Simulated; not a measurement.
# Phonons of ScPdPt in the AlB2 type

The plan: relax ScPdPt in the AlB2 type, check its phonons, and, if the lattice is stable, compute its Eliashberg function and ρ(T).

Calculated with an electronic-structure code; DFT PBE, scalar-relativistic, plane waves, PAW; PAW set soft_1.

The structure was built from a prototype and need not be the compound's stable phase.

## (1) The starting structure

Symmetry: P-6m2, No. 187, hexagonal system. The conventional cell has a = 3.921 Å, b = 3.921 Å, c = 4.117 Å, α = 90.00°, β = 90.00°, γ = 120.00°. Sc has 6 Pd at 3.06 Å and 6 Pt at 3.06 Å nearest. Nearest to Pd lie 3 Pt at 2.26 Å and 6 Sc at 3.06 Å. Nearest to Pt lie 3 Pd at 2.26 Å and 6 Sc at 3.06 Å. Farther neighbours are not listed.

## (2) Rough relaxation

Large forces or a large pressure at the start call for a first relaxation with loose thresholds.

Contents of input.yaml:

```yaml
crystal:
  lattice:
    - [3.92075, 0.0, 0.0]
    - [-1.96037, 3.39547, 0.0]
    - [0.0, 0.0, 4.11678]
  atoms:
    - { symbol: Sc, position: [0.0, 0.0, 0.0] }
    - { symbol: Pd, position: [0.33333333, 0.66666667, 0.5] }
    - { symbol: Pt, position: [0.66666667, 0.33333333, 0.5] }
kpoints:
  mp_grid: { grid: [6, 6, 6] }
hamiltonian:
  xc: pbe
  pseudopotentials: { kind: paw, paw: { folder: soft_1 } }
scf:
  occupations: { method: gaussian, width: 0.1 }
output:
  forces: true
  stress: true
  eigenvalues: true
relax:
  adjacent_minimum: "off"
  f_tol: 0.05
  max_steps: 80
  cell: { stress_tol: 0.5 }
```

The run is started by

```sh
> dft run input.yaml --threads 4 --pin off --max-ram 12288MiB --backend cpu --events-out ev --progress --plain --runs-dir out
```

Numbers of over 12 decimals in the logs are rounded to 6 here.

The program printed:

```text
The last accepted step is kept in <dir> (removed where the run ends without a failure and the disk answers)
Engine: dft, aarch64-unknown-linux-gnu
Pseudopotentials: kind: paw
Pseudopotential: Sc, paw, valence charge 11, recommended cutoff 420 eV (normal), soft_1/Sc.paw
Pseudopotential: Pd, paw, valence charge 18, recommended cutoff 420 eV (normal), soft_1/Pd.paw
Pseudopotential: Pt, paw, valence charge 18, recommended cutoff 420 eV (normal), soft_1/Pt.paw
Functional definition: PBE
  parameter kappa = 0.804
  parameter beta = 0.066725
  exchange = pbe_x(kappa = kappa, mu = beta*pi^2/3)
  correlation = pbe_c(beta = beta)
Crystal: 3 atoms, lattice volume = 54.806 Å³
Basis set: ecut = 420 eV, 1105 PW (Γ), exchange–correlation on 54×54×60 points (8 copies of the dense FFT grid, shifted against one another)
Bands: 29, of which v1, the nominal top of the filled ones, is band 24 counted from 1 (23 counted from 0)
Symmetry: 12 space group operations
Space group: P-6m2 (ITA 187), of the structure as read, at distance tolerance 3.8e-5 Å
k-points: 28 of 216 (time reversal used)
Non-local potential: Sc, projectors of the file, l = 0: 3, l = 1: 2, l = 2: 3, l = 3: 1
Non-local potential: Pd, projectors of the file, l = 0: 2, l = 1: 2, l = 2: 2, l = 3: 1
Non-local potential: Pt, projectors of the file, l = 0: 3, l = 1: 2, l = 2: 2, l = 3: 1
PAW form: soft (Blöchl's): semilocal exchange-correlation on the pseudo side does not see the compensation charge
PAW one-centre angular grid: Sc, 590 points (default); XC on 64 Gauss nodes
PAW one-centre angular grid: Pd, 590 points (default); XC on 64 Gauss nodes
PAW one-centre angular grid: Pt, 590 points (default); XC on 64 Gauss nodes
Initial density: superposition of atomic densities (chi_scale 0.1, normalization cell, long waves kept (reshape's long-wave potential 0.00 eV rms))
Initial wavefunctions: pseudopotential atomic-orbital guess
Functional: x = pbe(κ = 0.804, μ = 0.219515), c = pbe(β = 0.066725)
SCF iter   1: F=—  HF=-21648.708812 eV  |F-HF|=—  |Δ(HF+E_count)|=         —  Δρ=4.99e-1  dr2=2.81e2  ethr=3.10e-3  ⟨swp⟩=3.5  Hψ=2655  notcnv=0
preconditioner: auto → Kerker (q_TF=auto, 2.659 Å⁻¹)  [metal: Δε(μ)=0.002 eV  Ē_g=4.206 eV  σ=0.100 eV  W_gap=0.01  n_scr=20 (ndim 8)  ℏωp=24.1 eV  f_vac=0.000  D(μ)=4.71/eV (n_scr^D=58)]
SCF iter   2: F=—  HF=-21636.240562 eV  |F-HF|=—  |Δ(HF+E_count)|=    1.25e1  Δρ=1.82e-1  dr2=4.00e1  ethr=3.10e-3  ⟨swp⟩=3.0  Hψ=1874  notcnv=0  defer=10
SCF iter   3: F=—  HF=-21634.063058 eV  |F-HF|=—  |Δ(HF+E_count)|=    2.18e0  Δρ=5.37e-2  dr2=3.31e0  ethr=3.10e-3  ⟨swp⟩=2.3  Hψ=1477  notcnv=0  defer=13
SCF iter   4: F=—  HF=-21633.668615 eV  |F-HF|=—  |Δ(HF+E_count)|=   3.94e-1  Δρ=2.55e-2  dr2=8.87e-1  ethr=3.10e-3  ⟨swp⟩=2.4  Hψ=1164  notcnv=0  defer=18
SCF iter   5: F=—  HF=-21633.571544 eV  |F-HF|=—  |Δ(HF+E_count)|=   9.71e-2  Δρ=1.43e-2  dr2=2.61e-1  ethr=1.89e-3  ⟨swp⟩=2.0  Hψ=1038  notcnv=0  defer=19
SCF iter   6: F=—  HF=-21633.534449 eV  |F-HF|=—  |Δ(HF+E_count)|=   3.71e-2  Δρ=6.52e-3  dr2=4.69e-2  ethr=5.55e-4  ⟨swp⟩=2.0  Hψ=998  notcnv=0  defer=22
SCF iter   7: F=—  HF=-21633.526322 eV  |F-HF|=—  |Δ(HF+E_count)|=   8.13e-3  Δρ=2.09e-3  dr2=4.13e-3  ethr=9.97e-5  ⟨swp⟩=1.9  Hψ=996  notcnv=0  defer=22
SCF iter   8: F=—  HF=-21633.525396 eV  |F-HF|=—  |Δ(HF+E_count)|=   9.26e-4  Δρ=2.73e-4  dr2=4.20e-5  ethr=8.78e-6  ⟨swp⟩=2.0  Hψ=1159  notcnv=0  defer=22
SCF iter   9: F=—  HF=-21633.525389 eV  |F-HF|=—  |Δ(HF+E_count)|=   6.86e-6  Δρ=1.03e-4  dr2=9.51e-6  ethr=8.93e-8  ⟨swp⟩=2.5  Hψ=1271  notcnv=0  defer=22
SCF iter  10: F=—  HF=-21633.525387 eV  |F-HF|=—  |Δ(HF+E_count)|=   1.76e-6  Δρ=2.18e-5  dr2=4.55e-7  ethr=2.02e-8  ⟨swp⟩=2.3  Hψ=1036  notcnv=0  defer=22
SCF iter  11: F=-21633.525387 eV  HF=-21633.525387 eV  |F-HF|=1.19e-8  |Δ(HF+E_count)|=   7.35e-8  Δρ=5.37e-6  dr2=2.54e-8  ethr=2.13e-10  ⟨swp⟩=7.9  Hψ=3369  notcnv=0
SCF 1 converged in 11 iterations: F = -21633.525387 eV  dr2 = 2.54e-8
  greatest PAW one-centre occupation: 1.000 electrons in one spin orbital (limit 2), on the Pt atom at site 2 (counted from 0), in its partial waves of l = 0
relax step   1: F+E_penalty+E_count = -21633.52538740 eV  Δ(F+E_penalty+E_count) = +0.000e0 eV  max|allowed force component| = 7.093e-17 eV/Å  Δτ_max = 0.0000 Å  P = +27.247 GPa  Ω = 54.806 Å³  (11 SCF iters, dr2 threshold 1.00e-7 eV, accepted)
Crystal: 3 atoms, lattice volume = 59.308 Å³
Basis set: ecut = 420 eV, 1177 PW (Γ), exchange–correlation on 54×54×60 points (8 copies of the dense FFT grid, shifted against one another)
Initial density: handed on by an earlier stage of this run
Initial wavefunctions: those handed on with the density
iter 1 solved again at ethr=1.92e-3 eV; its pass at ethr=3.10e-3 eV (dr2=9.02e-1 eV) is discarded
SCF iter   1: F=—  HF=-21634.662155 eV  |F-HF|=—  |Δ(HF+E_count)|=         —  Δρ=2.63e-2  dr2=9.08e-1  ethr=1.92e-3  ⟨swp⟩=1.0  Hψ=4282  notcnv=0
preconditioner: auto → Kerker (q_TF=auto, 2.625 Å⁻¹)  [metal: Δε(μ)=0.033 eV  Ē_g=5.363 eV  σ=0.100 eV  W_gap=0.18  n_scr=20 (ndim 8)  ℏωp=23.1 eV  f_vac=0.000  D(μ)=4.34/eV (n_scr^D=58)]
SCF iter   2: F=—  HF=-21634.583714 eV  |F-HF|=—  |Δ(HF+E_count)|=   7.84e-2  Δρ=1.17e-2  dr2=2.10e-1  ethr=1.92e-3  ⟨swp⟩=2.0  Hψ=925  notcnv=0
SCF iter   3: F=—  HF=-21634.556197 eV  |F-HF|=—  |Δ(HF+E_count)|=   2.75e-2  Δρ=3.21e-3  dr2=1.86e-2  ethr=4.47e-4  ⟨swp⟩=2.0  Hψ=952  notcnv=0
SCF iter   4: F=—  HF=-21634.553556 eV  |F-HF|=—  |Δ(HF+E_count)|=   2.64e-3  Δρ=8.33e-4  dr2=3.46e-4  ethr=3.95e-5  ⟨swp⟩=1.3  Hψ=921  notcnv=0
SCF iter   5: F=—  HF=-21634.553536 eV  |F-HF|=—  |Δ(HF+E_count)|=   1.95e-5  Δρ=2.45e-4  dr2=3.79e-5  ethr=7.36e-7  ⟨swp⟩=2.0  Hψ=1149  notcnv=0
SCF iter   6: F=—  HF=-21634.553542 eV  |F-HF|=—  |Δ(HF+E_count)|=   5.78e-6  Δρ=6.54e-5  dr2=4.42e-6  ethr=8.05e-8  ⟨swp⟩=2.5  Hψ=1419  notcnv=0
SCF iter   7: F=—  HF=-21634.553543 eV  |F-HF|=—  |Δ(HF+E_count)|=   4.69e-7  Δρ=1.90e-5  dr2=3.30e-7  ethr=9.40e-9  ⟨swp⟩=2.1  Hψ=930  notcnv=0
SCF iter   8: F=-21634.553542 eV  HF=-21634.553543 eV  |F-HF|=2.39e-8  |Δ(HF+E_count)|=   7.76e-9  Δρ=6.74e-6  dr2=5.57e-8  ethr=6.38e-10  ⟨swp⟩=4.7  Hψ=2458  notcnv=0
the search or the solves at the SCF's close seem to have found levels that the self-consistency loop had missed (the run counts 2). By its estimate they hold under 1e-12 electrons; where the run keeps them, the occupations were computed again with them
SCF 2 converged in 8 iterations: F = -21634.553542 eV  dr2 = 5.57e-8
[...]
relax step   5: F+E_penalty+E_count = -21635.36289766 eV  Δ(F+E_penalty+E_count) = -1.971e-1 eV  max|allowed force component| = 1.665e-16 eV/Å  Δτ_max = 0.0000 Å  P = +0.144 GPa  Ω = 56.422 Å³  energy of the carried Pulay correction = -1.227e-3 eV  (7 SCF iters, dr2 threshold 3.00e-7 eV, accepted)
relax step   6: F+E_penalty+E_count = -21635.45813732 eV  Δ(F+E_penalty+E_count) = -9.524e-2 eV  max|allowed force component| = 4.626e-17 eV/Å  Δτ_max = 0.0000 Å  P = +0.674 GPa  Ω = 54.617 Å³  energy of the carried Pulay correction = -7.809e-4 eV  (7 SCF iters, dr2 threshold 3.00e-7 eV, accepted)
relax step   7: F+E_penalty+E_count = -21635.47231664 eV  Δ(F+E_penalty+E_count) = -1.418e-2 eV  max|allowed force component| = 7.556e-17 eV/Å  Δτ_max = 0.0000 Å  P = +0.155 GPa  Ω = 54.190 Å³  energy of the carried Pulay correction = -6.959e-4 eV  (6 SCF iters, dr2 threshold 3.00e-7 eV, accepted)
relax step   8: F+E_penalty+E_count = -21635.52021603 eV  Δ(F+E_penalty+E_count) = -4.790e-2 eV  max|allowed force component| = 8.943e-17 eV/Å  Δτ_max = 0.0000 Å  P = +0.042 GPa  Ω = 53.339 Å³  energy of the carried Pulay correction = -4.773e-4 eV  (7 SCF iters, dr2 threshold 3.00e-7 eV, accepted)
relax step   9: F+E_penalty+E_count = -21635.61002571 eV  Δ(F+E_penalty+E_count) = -8.981e-2 eV  max|allowed force component| = 1.064e-16 eV/Å  Δτ_max = 0.0000 Å  P = +1.694 GPa  Ω = 51.302 Å³  energy of the carried Pulay correction = +9.251e-5 eV  (7 SCF iters, dr2 threshold 3.00e-7 eV, accepted)
relax step  10: F+E_penalty+E_count = -21635.61183329 eV  Δ(F+E_penalty+E_count) = -1.808e-3 eV  max|allowed force component| = 7.401e-17 eV/Å  Δτ_max = 0.0000 Å  P = -1.020 GPa  Ω = 52.316 Å³  energy of the carried Pulay correction = -2.619e-4 eV  (6 SCF iters, dr2 threshold 3.00e-7 eV, accepted)
relax step  11: F+E_penalty+E_count = -21635.61320062 eV  Δ(F+E_penalty+E_count) = -1.367e-3 eV  max|allowed force component| = 2.467e-17 eV/Å  Δτ_max = 0.0000 Å  P = -0.012 GPa  Ω = 51.939 Å³  energy of the carried Pulay correction = -1.296e-4 eV  (6 SCF iters, dr2 threshold 3.00e-7 eV, accepted)
relax step  12: F+E_penalty+E_count = -21635.64087377 eV  Δ(F+E_penalty+E_count) = -2.767e-2 eV  max|allowed force component| = 1.234e-17 eV/Å  Δτ_max = 0.0000 Å  P = +1.077 GPa  Ω = 51.939 Å³  stress off target by 1.64e0 GPa  SCF on the basis re-selected at this cell (its energy is not comparable with the rows above)  (6 SCF iters)
relax step  13: F+E_penalty+E_count = -21635.64325102 eV  Δ(F+E_penalty+E_count) = -2.377e-3 eV  max|allowed force component| = 5.860e-17 eV/Å  Δτ_max = 0.0000 Å  P = +0.135 GPa  Ω = 52.177 Å³  energy of the carried Pulay correction = -8.129e-5 eV  (6 SCF iters, dr2 threshold 3.00e-7 eV, accepted)
iter 1 solved again at ethr=1.61e-8 eV; its pass at ethr=3.10e-3 eV (dr2=7.55e-6 eV) is discarded
SCF iter   1: F=—  HF=-21635.643246 eV  |F-HF|=—  |Δ(HF+E_count)|=         —  Δρ=2.27e-4  dr2=5.72e-7  ethr=1.61e-8  ⟨swp⟩=3.0  Hψ=4841  notcnv=0
preconditioner: auto → none  [metal: Δε(μ)=0.057 eV  Ē_g=5.080 eV  σ=0.100 eV  W_gap=0.31  n_scr=8 (ndim 8)  ℏωp=24.7 eV  f_vac=0.000  D(μ)=2.83/eV (n_scr^D=26)]
SCF iter   2: F=—  HF=-21635.643306 eV  |F-HF|=—  |Δ(HF+E_count)|=   6.06e-5  Δρ=1.13e-4  dr2=1.42e-7  ethr=1.22e-9  ⟨swp⟩=1.0  Hψ=812  notcnv=0
iter 3 did not close the SCF: its close was put off for the readings that it lacked (scf_convergence_deferred on its scf_iter line)
SCF iter   3: F=-21635.643330 eV  HF=-21635.643330 eV  |F-HF|=8.99e-10  |Δ(HF+E_count)|=   2.42e-5  Δρ=1.51e-6  dr2=5.23e-10  ethr=3.01e-10  ⟨swp⟩=2.4  Hψ=1118  notcnv=0
iter 4 did not close the SCF: its close was put off for the readings that it lacked (scf_convergence_deferred on its scf_iter line)
SCF iter   4: F=-21635.643330 eV  HF=-21635.643330 eV  |F-HF|=2.18e-11  |Δ(HF+E_count)|=   1.03e-9  Δρ=3.20e-7  dr2=2.93e-11  ethr=1.11e-12  ⟨swp⟩=2.1  Hψ=1292  notcnv=0
iter 5 did not close the SCF: its close was put off for the readings that it lacked (scf_convergence_deferred on its scf_iter line)
SCF iter   5: F=-21635.643330 eV  HF=-21635.643330 eV  |F-HF|=7.28e-12  |Δ(HF+E_count)|=  4.00e-11  Δρ=8.77e-8  dr2=2.87e-12  ethr=1.00e-12  ⟨swp⟩=1.0  Hψ=812  notcnv=0
iter 6 did not close the SCF: its close was put off for the readings that it lacked (scf_convergence_deferred on its scf_iter line)
SCF iter   6: F=-21635.643330 eV  HF=-21635.643330 eV  |F-HF|=0.00e0  |Δ(HF+E_count)|=  3.64e-12  Δρ=2.15e-8  dr2=2.00e-13  ethr=1.00e-12  ⟨swp⟩=1.0  Hψ=812  notcnv=0
SCF iter   7: F=-21635.643330 eV  HF=-21635.643330 eV  |F-HF|=0.00e0  |Δ(HF+E_count)|=    0.00e0  Δρ=4.44e-9  dr2=5.39e-15  ethr=1.00e-12  ⟨swp⟩=1.0  Hψ=1736  notcnv=0
SCF 14 converged in 7 iterations: F = -21635.643330 eV  dr2 = 5.39e-15
relax step  14: F+E_penalty+E_count = -21635.64333042 eV  Δ(F+E_penalty+E_count) = -7.940e-5 eV  max|allowed force component| = 5.551e-17 eV/Å  Δτ_max = 0.0000 Å  P = +0.133 GPa  Ω = 52.177 Å³  stress off target by 1.86e-1 GPa  SCF on the basis re-selected at this cell (its energy is not comparable with the rows above)  (7 SCF iters)
basis re-selected at this cell: Δ(F+E_penalty+E_count) = -7.940e-5 eV, ΔP = -0.002 GPa vs the last step (what re-selecting the basis moved, of the pressure what is left beyond the Pulay correction that the steps carried, after the strain that the cell walked since its last selection, with what the two solves' SCF thresholds leave and, on support functions, any second-order correction that the steps lacked; it is no m [...]
SCF converged after 7 iterations
Free energy (F): -21635.643330 eV
Harris-Foulkes:  -21635.643330 eV  (|F-HF|=0.00e0)
Internal energy: -21635.629185 eV  (E = F + TS)
E sigma→0 (E₀):  -21635.636258 eV
Entropy (-TS):   -0.014145 eV (-4.715 meV/atom)
Fermi energy:    16.746699 eV
--- Per-component energies (eV) ---
  E_band       = -529.278583
  E_kinetic    = 1254.384415
  E_local      = -4686.042358  (includes V_loc(G=0)·N_el)
  E_nonlocal   = 715.697994
  E_hartree    = 1829.260790
  E_xc         = -457.745157
  E_vxc        = -553.390651  (∫ρ·V_xc dr)
  E_paw        = -14285.759529  (= ΣΔE_a)
  E_vpaw       = -918.450956  (= ΣTr[D̂ρ^β])
  E_aug_tail   = 0.001389  (compensation charges beyond the density's cutoff)
  E_ewald      = -6005.426730
  E_smearing   = -0.014145  (= −TS)
  E_closure    = 0.000000  (closes the sum)
  Σ components = -21635.643330   (vs F -21635.643330, Δ=0.00e0)
--- Forces (eV/Å), atoms counted from 1 ---
  atom   1  Sc     0.00000000    -0.00000000     0.00000000
  atom   2  Pd     0.00000000     0.00000000     0.00000000
  atom   3  Pt    -0.00000000    -0.00000000     0.00000000
  max |Σ_I F_I| component: 5.55e-17 eV/Å
--- Stress (GPa, compression-positive) ---
        0.186236      -0.000000       0.000000
       -0.000000       0.186236       0.000000
        0.000000       0.000000       0.025948
  P = ⅓ Tr σ = 0.1328 GPa (1.328 kbar)
--- Band table (eV; the first three rows and the last of 28) ---
  k-point 0: bands = [... 20 lower, 14.5137, 15.5947, 15.5947, 16.7791, 16.9871, 16.9871, 20.0188, 20.0188, ... 1 higher]
  k-point 1: bands = [... 20 lower, 14.0567, 15.2722, 15.2722, 17.4377, 17.8878, 17.8878, 19.6426, 19.6426, ... 1 higher]
  k-point 2: bands = [... 20 lower, 14.7064, 14.7064, 15.7690, 18.6889, 19.0862, 19.0862, 19.2636, 19.2636, ... 1 higher]
  k-point 27: bands = [... 20 lower, 15.0326, 16.5757, 17.3869, 17.5588, 17.7511, 17.7680, 18.6167, 20.3411, ... 1 higher]
--- Relaxed structure (12 steps of the walk, 12 accepted, 2 SCFs on fresh bases) ---
  F+E_penalty+E_count = -21635.64333042 eV   max|allowed force component| = 5.551e-17 eV/Å   (the final SCF, on the basis selected at the relaxed cell)
  cell:  # Å, volume = 52.1766 Å³
    - [4.558595, -3.35638051508553e-6, 0.0]
    - [-2.279295, 3.947861, 0.0]
    - [0.0, 0.0, 2.899232]
  atoms:
    - { symbol: Sc, position: [0, 0, 0.0] }
    - { symbol: Pd, position: [0.333333, 0.666667, 0.500000] }
    - { symbol: Pt, position: [0.666667, 0.333333, 0.500000] }
```

Run time: 15 s. Hardware: 4 threads of Arm Neoverse V2, shared host; peak memory 0.41 GiB.

Relaxation path:

```csv
step,energy less that of the first step (eV),largest force component (eV/Å),pressure (GPa),volume (Å³)
1,0.0000,0.0000,27.25,54.81
2,-1.0282,0.0000,6.11,59.31
3,-1.3974,0.0000,2.46,58.84
4,-1.6405,0.0000,1.06,57.78
5,-1.8375,0.0000,0.14,56.42
6,-1.9327,0.0000,0.67,54.62
7,-1.9469,0.0000,0.15,54.19
8,-1.9948,0.0000,0.04,53.34
9,-2.0846,0.0000,1.69,51.30
10,-2.0864,0.0000,-1.02,52.32
11,-2.0878,0.0000,-0.01,51.94
12*,-2.1155,0.0000,1.08,51.94
13,-2.1179,0.0000,0.14,52.18
14*,-2.1179,0.0000,0.13,52.18
```

Relaxation steps marked * repeat the geometry before them on a plane-wave basis chosen anew for their cell, so energy and pressure can jump there.

Forces are held to the 12 operations that the run works with; a distortion that breaks them can't arise in this run.

```csv
cell as run,before,after,change
a (Å),3.921,4.559,+16.3 %
b (Å),3.921,4.559,+16.3 %
c (Å),4.117,2.899,-29.6 %
volume (Å³/atom),18.27,17.39,-4.8 %
```

Final coordinates:

```
Sc Pd Pt
1.0
     4.55860    0.00000    0.00000
    -2.27929    3.94786    0.00000
     0.00000    0.00000    2.89923
Sc Pd Pt
1 1 1
Direct
  0.00000 0.00000 0.00000
  0.33333 0.66667 0.50000
  0.66667 0.33333 0.50000
```

This step gave:

```
pressure          : 0.1328 GPa
volume per atom   : 17.39 Å³/atom
metallic on mesh  : yes
gap on the k-mesh : 0 eV
```

The largest force is now zero by symmetry and the largest stress component 0.19 GPa.

## (3) Relaxation

The structure is brought to rest under this functional.

input.yaml, the sections that differ from step 2:

```yaml
crystal:
  lattice:
    - [4.5585951361, -3.3564e-06, 0.0]
    - [-2.2792946613, 3.9478608716, 0.0]
    - [0.0, 0.0, 2.8992322288]
  atoms:
    - { symbol: Sc, position: [0.0, 0.0, 0.0] }
    - { symbol: Pd, position: [0.3333333333, 0.6666666667, 0.5] }
    - { symbol: Pt, position: [0.6666666667, 0.3333333333, 0.5] }
kpoints:
  mp_grid: { grid: [9, 9, 10] }
relax:
  adjacent_minimum: "off"
  f_tol: 0.005
  max_steps: 80
  cell: { stress_tol: 0.05 }
# hamiltonian, scf, output: as in step 2
```

The program printed:

```text
[the first part of the log is left out]
  E_vxc        = -553.165542  (∫ρ·V_xc dr)
  E_paw        = -14285.770888  (= ΣΔE_a)
  E_vpaw       = -918.474078  (= ΣTr[D̂ρ^β])
  E_aug_tail   = 0.001404  (compensation charges beyond the density's cutoff)
  E_ewald      = -5981.470884
  E_smearing   = -0.011268  (= −TS)
  E_closure    = 0.000000  (closes the sum)
  Σ components = -21635.611677   (vs F -21635.611677, Δ=0.00e0)
[...]
--- Stress (GPa, compression-positive) ---
        0.001201       0.000000      -0.000000
       -0.000000       0.001201      -0.000000
       -0.000000      -0.000000      -0.006509
  P = ⅓ Tr σ = -0.0014 GPa (-0.014 kbar)
--- Band table (eV; the first three rows and the last of 72) ---
[...]
--- Relaxed structure (5 steps of the walk, 5 accepted, 1 SCFs on fresh bases) ---
[...]
cell:  # Å, volume = 52.6739 Å³
    - [4.531251, -3.3362796479888577e-6, 0.0]
    - [-2.265622, 3.924180, 0.0]
    - [0.0, 0.0, 2.962298]
  atoms:
    - { symbol: Sc, position: [0, 0, 0.0] }
    - { symbol: Pd, position: [0.333333, 0.666667, 0.500000] }
    - { symbol: Pt, position: [0.666667, 0.333333, 0.500000] }
```

Elapsed: 15 s, on 4 threads; peak memory 0.48 GiB.

The steps of the relaxation:

```csv
step,energy less that of the first step (eV),largest force component (eV/Å),pressure (GPa),volume (Å³)
1,0.0000,0.0000,0.39,52.18
2,-0.0110,0.0000,-0.40,52.94
3,-0.0122,0.0000,0.15,52.64
4,-0.0123,0.0000,-0.10,52.70
5,-0.0123,0.0000,0.00,52.67
6,-0.0123,0.0000,0.00,52.67
```

The log counts 1 steps on a newly chosen plane-wave basis, not all of them marked here; energy and pressure can jump at such steps.

```csv
"conventional cell, symmetrised",before,after,change
a (Å),4.559,4.531,-0.6 %
b (Å),4.559,4.531,-0.6 %
c (Å),2.899,2.962,+2.2 %
volume (Å³/atom),17.39,17.56,+1.0 %
```

Final coordinates:

```
Sc Pd Pt
1.0
     4.53125    0.00000    0.00000
    -2.26562    3.92418    0.00000
     0.00000    0.00000    2.96230
Sc Pd Pt
1 1 1
Direct
  0.00000 0.00000 0.00000
  0.33333 0.66667 0.50000
  0.66667 0.33333 0.50000
```

This step gave:

```
pressure        : -0.001369 GPa
volume per atom : 17.56 Å³/atom
```

The largest force is now zero by symmetry and the largest stress component 0.0065 GPa.

(Part 1 of 3 ends here.)

[Logs are printed without paths, hosts, clocks, repeated set-up lines and the standing remarks that a program may print on its own settings, such as how far it seeks lower states.]

[Hosts, paths, dates, database ids (printed as entryN), source tags and the programs' standing remarks are cut or masked in the printed files.]
